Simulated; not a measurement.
# Quasiparticle gap of GeSe (puckered layers in the stacking of the orthorhombic crystal), part 3 of 3

Aim: the quasiparticle gap of GeSe (puckered layers in the stacking of the orthorhombic crystal), starting from PBE.

PBE, then G0W0 on it, plane waves, PAW. Known limits of the many-body steps: finite bands, screening cutoff and k mesh; no spin-orbit coupling in G0W0.

So far. Step 3 (The PBE band structure): Over mesh and path the gap is 1.026 eV, direct, at k = (0.400, 0.000, 0.000). On the 4×6×1 mesh alone the same run gives 1.488 eV, so that mesh misses an edge of PBE: 1.488 − 1.026 = +0.462 eV. Step 4 (G0W0 on the 6×6×1 mesh): Over 12 of 16 irreducible mesh points the G0W0 gap is 1.708 eV, from k = (0.333, 0.000, 0.000) to k = Γ. The PBE gap of this run on the mesh is 1.223 eV.

### Step 5. Spin-orbit coupling

This run has two-component orbitals with spin-orbit coupling.

This step: DFT, PBE with spin-orbit coupling, plane waves, PAW.

input.yaml

```yaml
crystal:
  lattice:
    - [4.3328930814, 0.0, 0.0]
    - [0.0, 3.9207818414, 0.0]
    - [0.0, 0.0, 39.4]
  atoms:
    - { symbol: Ge, position: [0.0985380178, 0.25, 0.3971905829] }
    - { symbol: Ge, position: [0.6020249308, 0.75, 0.463200595] }
    - { symbol: Se, position: [0.501841554, 0.75, 0.3989013717] }
    - { symbol: Se, position: [1.0033332058, 0.25, 0.4606778579] }
    - { symbol: Ge, position: [0.9014619822, 0.75, 0.6028094171] }
    - { symbol: Ge, position: [0.3979750692, 0.25, 0.536799405] }
    - { symbol: Se, position: [0.498158446, 0.25, 0.6010986283] }
    - { symbol: Se, position: [-0.0033332058, 0.75, 0.5393221421] }
  periodic: [true, true, false]
kpoints:
  mp_grid: { grid: [4, 6, 1] }
  band_path:
    path:
      - [0.0, 0.0, 0.0]
      - [0.5, 0.0, 0.0]
      - [0.5, 0.5, 0.0]
      - [0.0, 0.5, 0.0]
      - [0.4, 0.0, 0.0]
    npoints: 1
hamiltonian:
  xc: pbe
scf:
  occupations: { method: fermi_dirac, width: 0.02 }
  n_extra_bands: 12
magnetization:
  noncollinear: true
  spin_orbit: true
output:
  eigenvalues: true
  forces: true
  stress: true
  write_density: true
  write_potential: true
  elf: true
  volumetric_format: npy
```

Started as:

```sh
$ dft run input.yaml --threads 3 --pin off --max-ram 92160MiB --backend cuda --events-out ev --progress --plain --runs-dir out --devices 1 --max-vram 13GiB
```

Numbers of over 12 decimals in the logs are rounded to 6 here.

Log:

```text
[...]
GPUs: using 1 of 1 available (devices: 1).
[...]
non-collinear run that drives no moment, with spin-orbit: no starting moment large enough to seed its density (crystal.atoms[].spin), no starting occupations that ask for one, no magnetisation constraint and no magnetic field, so the semilocal B_xc is pinned to zero
[...]
GPU FFT provider: cuFFT
GPU libraries: cuBLAS 13.8.2, cuFFT 12.4.0, cuSOLVER 12.3.4
Crystal: 8 atoms, lattice volume = 669.340 Å³
Basis set: ecut = 420 eV, 13097 PW (Γ), exchange–correlation on 60×54×540 points (8 copies of the dense FFT grid, shifted against one another)
Bands: 132, of which v1, the nominal top of the filled ones, is band 120 counted from 1 (119 counted from 0)
Symmetry: 4 space group operations + 4 with time reversal
[...]
k-points: 12 of 24
Projection manifold: j_resolved (fully-relativistic pseudo-atomic orbitals)
[...]
GPU buffer pool allocated for 218700 grid points (all kernels)
[...]
SCF iter   1: F=—  HF=-39059.423898 eV  |F-HF|=—  |Δ(HF+E_count)|=         —  Δρ=1.37e-2  dr2=1.84e0  dr2_m=0.00e0 (ungated)  ethr=1.52e-3  |M|=0.00e0 ∫|m|=0.00e0 μB  |m|>n=0.0e0 m-floor=0.0e0 τ_xc=0.0e0  β_m=0.30  ⟨swp⟩=1.2  Hψ=5782  notcnv=0
[...]
spin=Noncollinear: Resta preconditioning applied to the charge; magnetization (m_x, m_y, m_z) channels mix plain (no charge-response kernel on spin).
[...]
site 4: m = (+0.0000, +0.0000, +0.0000) μB, |m| = 0.0000 μB  (R = 1.05 Å)
  site 5: m = (+0.0000, +0.0000, +0.0000) μB, |m| = 0.0000 μB  (R = 1.06 Å)
  site 6: m = (+0.0000, +0.0000, +0.0000) μB, |m| = 0.0000 μB  (R = 1.06 Å)
  site 7: m = (+0.0000, +0.0000, +0.0000) μB, |m| = 0.0000 μB  (R = 1.05 Å)
Free energy (F): -39059.005465 eV
[...]
Internal energy: -39059.005465 eV  (E = F + TS)
E sigma→0 (E₀):  -39059.005465 eV
Fermi energy:    -4.188847 eV
[...]
--- Forces (eV/Å), atoms counted from 1 ---
  atom   1  Ge    -0.01234355    -0.00000000    -0.03692844
  atom   2  Ge    -0.01135682    -0.00000000    -0.04857581
  atom   3  Se     0.01889169     0.00000000    -0.03520629
  atom   4  Se     0.01782331     0.00000000    -0.01834401
  atom   5  Ge     0.01234355     0.00000000     0.03692844
  atom   6  Ge     0.01135682     0.00000000     0.04857581
  atom   7  Se    -0.01889169    -0.00000000     0.03520629
  atom   8  Se    -0.01782331    -0.00000000     0.01834401
  max |Σ_I F_I| component: 3.47e-18 eV/Å
--- 2D stress c σ (N/m, compression-positive) ---
        0.724594      -0.000000       0.000000
       -0.000000       1.030180       0.000000
        0.000000       0.000000       0.000000
  P = ½ c Tr σ = 0.8774 N/m
--- Band table (eV; the first three rows and the last of 12) ---
  k-point 0: bands = [... 116 lower, -5.2486, -5.2486, -4.9293, -4.9293, -3.4403, -3.4403, -2.1127, -2.1127, ... 8 higher]
  k-point 1: bands = [... 116 lower, -5.2306, -5.2306, -5.1052, -5.1052, -3.3114, -3.3114, -2.2289, -2.2289, ... 8 higher]
  k-point 2: bands = [... 116 lower, -5.3664, -5.3664, -5.2423, -5.2423, -3.4449, -3.4449, -3.2009, -3.2009, ... 8 higher]
  k-point 11: bands = [... 116 lower, -6.1567, -6.1567, -6.1567, -6.1567, -1.6256, -1.6256, -1.6256, -1.6256, ... 8 higher]
  ° read free of the cell's end (the report's vacuum.weakly_bound_levels)
[key lines of the parts left out:]
SCF converged after 9 iterations
Magnetization: |M| = 0.0000 μB,  M = (+0.0000, +0.0000, +0.0000) μB
```

Elapsed: 17 s, on 1 × NVIDIA H100 80GB HBM3 (shared by 6 runs) with 3 threads of AMD EPYC 7R13 (Zen 3), shared host; peak memory 2.1 GiB; 30 s of CPU time.

Numbers from this step:

| Item | Value |
| --- | --- |
| gap | 1.013 eV |
| valence top at | k = (0.400, 0.000, 0.000) |
| conduction bottom at | k = (0.400, 0.000, 0.000) |
| least direct gap | 1.013 eV |
| cell height | 39.40 Å |
| thickness between outer atoms | 8.101 Å |
| ionisation potential (top face) | 4.540 eV |
| electron affinity (top face) | 3.527 eV |

Over mesh and listed points the gap is 1.013 eV, direct, at k = (0.400, 0.000, 0.000). On the 4×6×1 mesh alone the same run gives 1.479 eV, so that mesh misses an edge of PBE+SOC: 1.479 − 1.013 = +0.466 eV. PBE+SOC against PBE: 1.013 − 1.026 = −0.013 eV, with the same mesh, set of files (read in its fully relativistic form for the spin-orbit run) and cutoff, and both edges at the same k points. The spin-orbit run sees mesh and listed points alone, so its gap is an upper bound: the coupling can move an edge off these points, and the change over the zone, its sign included where it is small, is not known. The program's warnings for this run: xc potential rough in thin density.

### Step 6. The runs together

Each gap is the least one over the points named; times are wall times on shared hosts, not benchmarks. A G0W0 time includes the run's own self-consistent start. Runs with listed points see these and the mesh alone, so an edge that moves elsewhere is missed. Rows marked * are further runs, not shown as steps, whose inputs differ from the G0W0 step on the same start in the columns given; solver thresholds can differ too.

| level | mesh | files, cutoff | bands summed, screening | points | gap (eV) | valence top | conduction bottom | least direct gap (eV) | time |
| --- | --- | --- | --- | --- | --- | --- | --- | --- | --- |
| PBE | 4×6×1 | soft_2 PAW, 420 eV | - | mesh and path | 1.026 | (0.400, 0.000, 0.000) | (0.400, 0.000, 0.000) | 1.026 | 14 s |
| PBE+SOC | 4×6×1 | soft_2 PAW, 420 eV | - | mesh and listed points | 1.013 | (0.400, 0.000, 0.000) | (0.400, 0.000, 0.000) | 1.013 | 17 s |
| G0W0@PBE* | 6×6×1 | soft_2 PAW, 420 eV | 597, 50 eV | 12 of 16 irreducible mesh points | 1.576 | (0.333, 0.000, 0.000) | Γ | 1.774 | 3.6 min |
| G0W0@PBE | 6×6×1 | soft_2 PAW, 420 eV | 1357, 90 eV | 12 of 16 irreducible mesh points | 1.708 | (0.333, 0.000, 0.000) | Γ | 1.870 | 6.8 min |

### Step 7. Results

| Quantity | Value |
| --- | --- |
| PBE gap over mesh and path | 1.026 eV, direct, at k = (0.400, 0.000, 0.000) |
| G0W0@PBE gap over 12 of 16 irreducible mesh points | 1.708 eV, from k = (0.333, 0.000, 0.000) to k = Γ |
| PBE+SOC gap over mesh and listed points | 1.013 eV |
| GW settings | 6×6×1 mesh, 1297 empty bands, screening to 90 eV |
| known limits | finite bands, screening cutoff and k mesh; no spin-orbit coupling in G0W0 |

Over 12 of 16 irreducible mesh points the G0W0 gap is 1.708 eV, from k = (0.333, 0.000, 0.000) to k = Γ. The PBE gap of this run on the mesh is 1.223 eV. Other states bound it: the two that bound the G0W0 gap lie 1.226 eV apart in PBE, so state for state the correction is 1.708 − 1.226 = +0.482 eV, while gap against gap it is 1.708 − 1.223 = +0.485 eV. The valence state moves by −5.021 − (−4.664) = −0.357 eV and the conduction state by −3.313 − (−3.438) = +0.125 eV, on the run's own scale; with 597 bands the edge states move by −0.043 and +0.307 eV, so the split between the edges depends on the bands and cutoff. Over mesh and path, PBE puts the valence top at k = (0.400, 0.000, 0.000) and conduction bottom at k = (0.400, 0.000, 0.000), where no G0W0 correction was computed. The G0W0 gap over the whole zone is therefore not known from this run; at its settings it can only be equal to or under the 1.708 eV found, and no correction is carried over from another point. For the start itself the gap is 1.026 eV over mesh and path and 1.223 eV on the mesh of the G0W0 run, in runs that differ in mesh (4×6×1 and 6×6×1). From 597 bands and 50 eV to 1357 bands and 90 eV the gap moves by 1.708 − 1.576 = +0.132 eV; bands and screening cutoff rise together, so their parts are not told apart. Two runs can't test a law of convergence, so the limit is not known. PBE+SOC against PBE: 1.013 − 1.026 = −0.013 eV, with the same mesh, set of files (read in its fully relativistic form for the spin-orbit run) and cutoff, and both edges at the same k points. The spin-orbit run sees mesh and listed points alone, so its gap is an upper bound: the coupling can move an edge off these points, and the change over the zone, its sign included where it is small, is not known. What spin-orbit coupling does to the G0W0 levels was not computed, so no sum with the G0W0 gap is formed. For the further run with 597 bands on the 6×6×1 mesh, the program warns: eigensolver not converged. The G0W0 runs are scalar-relativistic. No pair of G0W0 runs that differ in the mesh alone is shown (6×6×1 is a supercell whose nearest images lie 24 Å apart), so the error from the mesh is not known here. G0W0 is shown with one set of atomic data (soft_2 PAW), so the error from the files is not known here.

[Paths, hosts, dates, memory and timing lines, banners, echoed tables and standing remarks are left out of the program output.]

[Logs are printed without paths, hosts, clocks, repeated set-up lines and the standing remarks that a program may print on its own settings, such as how far it seeks lower states.]

[Runs of the session that timed out or met a known fault of the program may be left out.]

[Cells called generated may have been cut or substituted from an entry of the Crystallography Open Database or the Materials Project.]

[Hosts, paths, dates, database ids (printed as entryN), source tags and the programs' standing remarks are cut or masked in the printed files.]
